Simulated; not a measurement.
# SiC/NbB2: a contact from a semiconductor to a metal, part 2 of 2

Is SiC/NbB2 a contact for electrons or for holes? The semiconductor is SiC zinc blende(111), undoped, with its far face capped by hydrogen, and the metal is NbB2 AlB2(0001), with SiC wurtzite(0001) between them (whole bilayers). After relaxation the nearest pair at the metal is B–Si at 2.87 Å, at a slant, too long for a bond. The common net has a side of 3.09 Å, which strains the semiconductor by -0.2 %, the layer between by +0.0 % and the metal by -0.6 %, against typed lattice constants near PBE's. The first steps treat the bulk crystals alone.

PBE DFT, plane waves, PAW files; PAW set soft_1 (the session's first sound run).

So far. Step 4 (Relaxing the interfaces): The largest force component on a free atom ends at 0.0084 eV/Å. At one or more of this run's solves the program warned of density in the dipole ramp over its bound, where dipole, forces and levels can be off. Step 5 (T(E) from the semiconductor into the metal, atomic …): The semiconductor's channels close between -1.30 and +0.10 eV. In the worse lead the potential repeats within 18 meV, which the program lets pass.

### 6. The contact's transmission, atomic planes in the barrier 16, gap between the electrodes 22.65 Å

System of this step: SiC/NbB2. The cell holds 49 atoms: 15 C, 15 Si, 12 B, 6 Nb and 1 H. Its edges and angles: a = 3.090 Å, b = 3.090 Å, c = 71.979 Å, α = 90.0°, β = 90.0°, γ = 120.0°. Regions: left electrode, 14 atoms (7 C and 7 Si); barrier, 16 atoms (8 C and 8 Si); right electrode, 18 atoms (12 B and 6 Nb). Vacuum lies along c.

A thicker layer between them.

input.yaml

```yaml
crystal:
  lattice:
    - [3.09, 0.0, 0.0]
    - [-1.545, 2.6760184977, 0.0]
    - [0.0, 0.0, 71.9793563523]
  atoms:
    - { symbol: C, position: [0.66666667, 0.33333333, 0.112532265] }
    - { symbol: Si, position: [0.0, 0.0, 0.1213284835] }
    - { symbol: C, position: [0.0, 0.0, 0.1476761583] }
    - { symbol: Si, position: [0.33333333, 0.66666667, 0.1564723769] }
    - { symbol: C, position: [0.33333333, 0.66666667, 0.1828200516] }
    - { symbol: Si, position: [0.66666667, 0.33333333, 0.1916162702] }
    - { symbol: C, position: [0.66666667, 0.33333333, 0.2179639449] }
    - { symbol: Si, position: [0.0, 0.0, 0.2267601635] }
[... 37 atom lines left out ...]
    - { symbol: B, position: [0.33333333, 0.66666667, 0.8794935903] }
    - { symbol: B, position: [0.66666667, 0.33333333, 0.8794935903] }
    - { symbol: Nb, position: [0.0, 0.0, 0.9027498945] }
    - { symbol: H, position: [0.66666667, 0.33333333, 0.0972501055] }
kpoints:
  mp_grid: { grid: [12, 12, 1] }
scf:
  occupations: { method: fermi_dirac, width: 0.1 }
  max_iter: 150
hamiltonian:
  xc: pbe
  pseudopotentials: { kind: paw, paw: { folder: soft_1 } }
efield:
  axis: 3
  dipole_correction: true
output:
  transmission:
    kmesh: [18, 18]
    e_range: [-2.5, 2.5]
    de: 0.05
    leads: [[5, 7], [39, 42]]
  dos: { projected: true, e_range: [-6, 5], de: 0.05 }
  write_potential: true
  write_density: true
  volumetric_format: npy
```

On the command line:

```sh
$ dft run input.yaml --threads 4 --pin off --max-ram 10240MiB --backend cpu --events-out ev --progress --plain --runs-dir out
```

Wall time 11 min (4 threads of Arm Neoverse N1, shared host); peak memory 3.5 GiB; 45 min of CPU time.

This step gave:

| Item | Value |
| --- | --- |
| free energy | -42517.5465 eV |
| Fermi energy | 10.08 eV |
| channels of the lower lead | 0.009259 |
| potential step in the lower lead | 40.6 meV |

One spin. Table of transmission, zone mean by energy, zero at the Fermi level:

energy (eV), transmission, zone mean and a bar:
```
   -2.400      0.106 ##################
   -2.200      0.075 #############
   -2.000      0.077 #############
   -1.800      0.043 #######
   -1.600      0.032 #####
   -1.400      0.000 
   -1.200      0.000 
   -1.000      0.000 
   -0.800      0.000 
   -0.600      0.000 
   -0.400      0.000 
   -0.200      0.000 
    0.000      0.000 
    0.200      0.000 
    0.400      0.000 
    0.600      0.000 
    0.800      0.000 
    1.000      0.000 
    1.200      0.000 
    1.400      0.000 
    1.600      0.004 #
    1.800      0.022 ####
    2.000      0.041 #######
    2.150      0.132 #######################
    2.200      0.091 ################
    2.300      0.142 #########################
    2.400      0.141 ########################
    2.450      0.173 ##############################
```

One spin. Table of open channels, zone mean by energy, zero at the Fermi level:

```tsv
energy (eV)	lower lead	upper lead
-2.50	1.13	0.546
-2.35	0.972	0.528
-2.25	0.769	0.343
-2.10	0.620	0.231
-1.95	0.472	0.231
-1.80	0.380	0.225
-1.70	0.287	0.225
-1.55	0.157	0.324
-1.40	0.00617	0.509
-1.30	0	0.491
-1.15	0	0.602
-1.00	0	0.756
-0.90	0	0.830
-0.75	0	0.904
-0.60	0	1.03
-0.45	0	0.997
-0.35	0	1.03
-0.20	0	1.24
-0.05	0	1.33
0.00	0.00926	1.33
0.05	0.00926	1.38
0.20	0.0648	1.55
0.35	0.0648	1.69
0.45	0.102	1.74
0.60	0.139	1.81
0.75	0.176	2.00
0.90	0.176	1.98
1.00	0.213	2.00
1.15	0.306	2.03
1.30	0.343	1.79
1.40	0.343	1.83
1.55	0.361	1.65
1.70	0.472	1.73
1.80	0.528	1.69
1.95	0.602	1.82
2.10	0.602	1.50
2.25	0.639	1.90
2.35	0.639	1.88
2.50	0.806	1.95
```

Projected DOS an atom over height of the atomic layer and energy from the Fermi level. Layers: H C Si C Si C Si C Si C Si C Si C Si C Si C Si C Si C Si C Si C Si C Si C Si B2 Nb B2 Nb B2 Nb B2 Nb B2 Nb B2 Nb; projections on atoms miss part of the total, and the computed bands can run out at the top of the range; a column is the mean of 3 neighbouring layers, the last of those left over.

Ten even steps from '0' (0.00 states/eV) to '9' (1.82 states/eV), each cell a mean:
```
111111111121211
111111111121213
111111211111226
111111111132325
000011111033646
000001111033524
000000000032427
000000000022429
000000000012327
000000000021318
000000000021219
000000000000109
000000000000105
010100010220001
121211121210103
132323232221114
132323243321213
132323232323332
132323232323432
132222221224431
121222121212221
211212111212220
```
Columns: height of the atomic layer (Å) from 7.94 to 65.0 (not evenly spaced); rows upwards: energy from the Fermi level (eV) from -6 to 5.

The semiconductor's channels close between -1.40 and +0.00 eV. In the worse lead the potential repeats within 41 meV, which the program flags as too much for a lead, so a field runs through the lead, as a polar stacking gives, or the lead is short. At one or more of this run's solves the program warned of density in the dipole ramp over its bound, where dipole, forces and levels can be off.

### 7. The first cell with another functional, cutoff 500 eV

This step: r2SCAN DFT, plane waves, PAW files; ballistic transmission by layer matching between semi-infinite leads; PAW set soft_1.

System of this step: SiC/NbB2. The cell holds 41 atoms: 11 C, 11 Si, 12 B, 6 Nb and 1 H. Cell: a = 3.090 Å, b = 3.090 Å, c = 61.800 Å, α = 90.0°, β = 90.0°, γ = 120.0°. Regions: left electrode, 14 atoms (7 C and 7 Si); barrier, 8 atoms (4 C and 4 Si); right electrode, 18 atoms (12 B and 6 Nb). Vacuum lies along c.

r2SCAN opens the gap somewhat, so the first cell is run again with it to see how the barriers share the change.

input.yaml

```yaml
crystal:
  lattice:
    - [3.09, 0.0, 0.0]
    - [-1.545, 2.6760184977, 0.0]
    - [0.0, 0.0, 61.799749681]
  atoms:
    - { symbol: C, position: [0.66666667, 0.33333333, 0.1310684921] }
    - { symbol: Si, position: [0.0, 0.0, 0.1413136169] }
    - { symbol: C, position: [0.0, 0.0, 0.1720012601] }
    - { symbol: Si, position: [0.33333333, 0.66666667, 0.182246385] }
    - { symbol: C, position: [0.33333333, 0.66666667, 0.2129340282] }
    - { symbol: Si, position: [0.66666667, 0.33333333, 0.2231791531] }
    - { symbol: C, position: [0.66666667, 0.33333333, 0.2538667963] }
    - { symbol: Si, position: [0.0, 0.0, 0.2641119211] }
[... 29 atom lines left out ...]
    - { symbol: B, position: [0.33333333, 0.66666667, 0.8596438683] }
    - { symbol: B, position: [0.66666667, 0.33333333, 0.8596438683] }
    - { symbol: Nb, position: [0.0, 0.0, 0.8867309328] }
    - { symbol: H, position: [0.66666667, 0.33333333, 0.1132690672] }
kpoints:
  mp_grid: { grid: [12, 12, 1] }
scf:
  occupations: { method: fermi_dirac, width: 0.1 }
  max_iter: 150
hamiltonian:
  xc: r2scan
  pseudopotentials: { kind: paw, paw: { folder: soft_1 } }
efield:
  axis: 3
  dipole_correction: true
output:
  transmission:
    kmesh: [18, 18]
    e_range: [-2.5, 2.5]
    de: 0.05
    leads: [[5, 7], [31, 34]]
  dos: { projected: true, e_range: [-6, 5], de: 0.05 }
  write_potential: true
  write_density: true
  volumetric_format: npy
```

The job ended after 11 min (4 threads; peak memory 4.1 GiB).

This step gave:

```yaml
free_energy: -39090.5908 eV
fermi_energy: 10.04 eV
channels_of_the_lower_lead: 0
potential_step_in_the_lower_lead: 5.5 meV
potential_step_in_the_upper_lead: 17.2 meV
```

One spin. Table of transmission, zone mean by energy, zero at the Fermi level:

```tsv
energy (eV)	transmission, zone mean
-2.400	0.0605
-2.200	0.0631
-2.150	0.0715
-2.000	0.0565
-1.800	0.0277
-1.600	0.00170
-1.400	0
-1.200	0
-1.000	0
-0.800	0
-0.600	0
-0.400	0
-0.200	0
0.000	0
0.200	0
0.400	9.5e-9
0.600	3.1e-4
0.800	6.4e-4
1.000	0.00134
1.200	0.00258
1.400	0.00830
1.600	0.0154
1.800	0.0205
1.850	0.0481
2.000	0.0249
2.200	0.0387
2.400	0.105
```

One spin. Table of open channels, zone mean by energy, zero at the Fermi level:

```tsv
energy (eV)	lower lead	upper lead
-2.400	0.75	0.343
-2.200	0.528	0.231
-2.000	0.380	0.188
-1.800	0.213	0.225
-1.600	0.0463	0.306
-1.400	0	0.491
-1.200	0	0.682
-1.000	0	0.830
-0.800	0	0.904
-0.600	0	1.03
-0.400	0	1.03
-0.200	0	1.27
0.000	0	1.33
0.200	0.00926	1.55
0.400	0.0648	1.72
0.600	0.0648	1.81
0.800	0.139	2.00
1.000	0.176	1.96
1.200	0.213	2.05
1.400	0.306	1.76
1.600	0.343	1.89
1.800	0.361	1.73
2.000	0.509	1.80
2.200	0.565	1.57
2.400	0.602	2.05
```

Projected DOS an atom over height of the atomic layer and energy from the Fermi level. Layers: H C Si C Si C Si C Si C Si C Si C Si C Si C Si C Si C Si B2 Nb B2 Nb B2 Nb B2 Nb B2 Nb B2 Nb; projections on atoms miss part of the total, and the computed bands can run out at the top of the range; a column is the mean of 3 neighbouring layers, the last of those left over.

Ten even steps from '_' (0.00 states/eV) to '@' (1.06 states/eV), each cell a mean:
```
::::--::--::--::------::
::::::::::::--::--::----
::::------::::::==--++##
............::..%%==####
..........::::..@@**@@++
__..............@@++%%++
______________..**--**##
______________..**==##%%
______________..++==**++
______________::++--++**
______________::==::==##
________________::..::%%
________________....::**
....__..__....--::__....
..::::--..::..--::__::--
::==--==--==::----..::==
--**--++==**------::----
::++==++==**++====--++--
--++==++==++====##++**==
::++==++====----****##==
--==--==--==----++++**--
::----------::----====::
```
Columns: height of the atomic layer (Å) from 7.94 to 54.0 (not evenly spaced); rows upwards: energy from the Fermi level (eV) from -6 to 5.

The semiconductor's channels close between -1.60 and +0.20 eV. In the worse lead the potential repeats within 17 meV, which the program lets pass. At one or more of this run's solves the program warned of density in the dipole ramp over its bound, where dipole, forces and levels can be off.

### 8. A check of the settings: hamiltonian.dispersion = "d4"

This step: PBE DFT, plane waves, PAW files; ballistic transmission by layer matching between semi-infinite leads; changed: hamiltonian.dispersion = "d4"; PAW set soft_1.

It is meant to test that a pairwise dispersion term, which adds to the energy and not to the potential, leaves the transmission of fixed atoms as it is. Where the input is shown as a difference, that is against the step before, not the twin.

Edit input.yaml of step 7 so:

```diff
@@ -53,3 +53,4 @@
 hamiltonian:
-  xc: r2scan
+  xc: pbe
+  dispersion: d4
   pseudopotentials: { kind: paw, paw: { folder: soft_1 } }
```

The job ended after 7.9 min (4 threads; peak memory 2.7 GiB; 31 min of CPU time).

This step gave:

| Property | Result |
| --- | --- |
| free energy | -38982.2062 eV |
| Fermi energy | 9.937 eV |
| potential step in the lower lead | 14.3 meV |
| potential step in the upper lead | 17.6 meV |

One spin. Transmission, zone mean against energy, zero at the Fermi level:

```tsv
energy (eV)	transmission, zone mean
-2.400	0.124
-2.350	0.133
-2.200	0.0683
-2.000	0.0706
-1.800	0.0575
-1.600	0.0387
-1.400	0.00789
-1.200	0
-1.000	0
-0.800	0
-0.600	0
-0.400	0
-0.200	0
0.000	0
0.200	0
0.400	7.5e-8
0.600	5.9e-4
0.800	9.1e-4
1.000	0.00191
1.200	0.00592
1.400	0.0126
1.600	0.0201
1.800	0.0469
2.000	0.0677
2.200	0.115
2.350	0.157
2.400	0.145
```

One spin. The open channels, zone mean by energy, zero at the Fermi level:

```tsv
energy (eV)	lower lead	upper lead
-2.400	1.13	0.528
-2.200	0.861	0.343
-2.000	0.620	0.231
-1.800	0.435	0.225
-1.600	0.287	0.25
-1.400	0.120	0.509
-1.200	0	0.602
-1.000	0	0.756
-0.800	0	0.830
-0.600	0	1.03
-0.400	0	1.02
-0.200	0	1.24
0.000	0	1.33
0.200	0.00926	1.55
0.400	0.0648	1.72
0.600	0.120	1.81
0.800	0.139	2.00
1.000	0.176	2.00
1.200	0.306	1.92
1.400	0.343	1.83
1.600	0.361	1.74
1.800	0.472	1.69
2.000	0.528	1.56
2.200	0.602	1.71
2.400	0.639	1.94
```

Projected DOS an atom over height of the atomic layer and energy from the Fermi level. Layers: H C Si C Si C Si C Si C Si C Si C Si C Si C Si C Si C Si B2 Nb B2 Nb B2 Nb B2 Nb B2 Nb B2 Nb; projections on atoms miss part of the total, and the computed bands can run out at the top of the range; a column is the mean of 3 neighbouring layers, the last of those left over.

Values in states/eV, 22 rows by 12 columns, each cell a mean:
```
0.26 0.26 0.33 0.27 0.33 0.27 0.32 0.29 0.44 0.37 0.39 0.26
0.26 0.27 0.34 0.29 0.33 0.28 0.39 0.30 0.40 0.29 0.41 0.38
0.25 0.30 0.35 0.28 0.29 0.26 0.31 0.23 0.43 0.31 0.53 0.76
0.19 0.20 0.26 0.24 0.30 0.25 0.29 0.30 0.80 0.42 0.56 0.62
0.17 0.15 0.16 0.14 0.17 0.23 0.27 0.19 1.06 0.68 1.18 0.76
0.09 0.13 0.16 0.13 0.16 0.16 0.15 0.16 1.01 0.64 0.91 0.47
0.03 0.08 0.08 0.08 0.10 0.09 0.08 0.23 0.81 0.44 0.80 0.79
0.02 0.06 0.08 0.07 0.08 0.04 0.02 0.13 0.67 0.49 0.83 0.98
0.01 0.03 0.04 0.03 0.04 0.02 0.01 0.14 0.64 0.47 0.70 0.74
0.00 0.01 0.02 0.02 0.01 0.01 0.03 0.24 0.57 0.38 0.59 0.82
0.00 0.00 0.00 0.00 0.00 0.01 0.03 0.24 0.46 0.30 0.48 0.95
0.00 0.00 0.00 0.00 0.00 0.00 0.01 0.06 0.25 0.21 0.31 0.91
0.05 0.04 0.02 0.04 0.02 0.06 0.06 0.12 0.21 0.10 0.20 0.49
0.17 0.24 0.17 0.28 0.16 0.24 0.21 0.51 0.34 0.09 0.15 0.16
0.24 0.46 0.33 0.47 0.30 0.41 0.26 0.34 0.28 0.12 0.24 0.36
0.33 0.65 0.43 0.61 0.45 0.61 0.37 0.41 0.38 0.19 0.35 0.50
0.32 0.61 0.42 0.60 0.44 0.71 0.53 0.41 0.43 0.31 0.49 0.44
0.35 0.63 0.47 0.58 0.44 0.63 0.55 0.47 0.71 0.54 0.70 0.46
0.31 0.65 0.53 0.63 0.51 0.54 0.43 0.44 0.77 0.65 0.76 0.48
0.32 0.52 0.39 0.48 0.40 0.48 0.35 0.40 0.73 0.76 0.79 0.45
0.33 0.39 0.34 0.42 0.37 0.41 0.33 0.36 0.45 0.47 0.51 0.32
0.37 0.32 0.32 0.37 0.32 0.34 0.31 0.29 0.42 0.40 0.44 0.31
```
Columns: height of the atomic layer (Å) from 7.94 to 54.0 (not evenly spaced); rows upwards: energy from the Fermi level (eV) from -6 to 5.

The mean transmission between -2.50 and +2.50 eV is 0.0317 against 0.0317 in the twin: no change within 1 %. At one or more of this run's solves the program warned of density in the dipole ramp over its bound, where dipole, forces and levels can be off.

### 9. Outcome

| Quantity | Value |
| --- | --- |
| valence edge of the semiconductor lead against the Fermi level, 8 planes | -1.30 eV |
| conduction edge of the semiconductor lead against the Fermi level, 8 planes | +0.10 eV |
| valence edge of the semiconductor lead against the Fermi level, 16 planes | -1.40 eV |
| conduction edge of the semiconductor lead against the Fermi level, 16 planes | +0.00 eV |
| valence edge of the semiconductor lead against the Fermi level, r2SCAN | -1.60 eV |
| conduction edge of the semiconductor lead against the Fermi level, r2SCAN | +0.20 eV |

In words: The metal's Fermi level lies in the gap of the semiconductor, 0.10 eV under the first conduction channel and 1.30 eV over the last valence one, as read in the lead, away from the contact; bands can bend on the way there. The edges are read from the typed mesh and energy grid, to 0.05 eV at best. Adding 8 atomic planes to the layer under the metal moves the conduction edge by -0.10 eV. The added planes are copies of a relaxed pair, not bulk, so this is no clean test of a field. r2SCAN moves the edges to -1.60 and +0.20 eV, 1.80 eV apart on the grid against 1.40 eV. The semiconductor is undoped and only a few nanometres thick, with its far face capped by hydrogen. A semilocal functional narrows gaps, and the two barriers add up to the gap, so their sum is too small. No spin-orbit coupling, phonons, disorder or image charges enter; the interfaces are ordered, one cell wide and lattice-matched by strain. Semilocal gaps are too small, which can bring a band edge of the barrier nearer to the Fermi level than it is.

[Logs are printed without paths, hosts, clocks, repeated set-up lines and the standing remarks that a program may print on its own settings, such as how far it seeks lower states.]

[Hosts, paths, dates, database ids (printed as entryN), source tags and the programs' standing remarks are cut or masked in the printed files.]
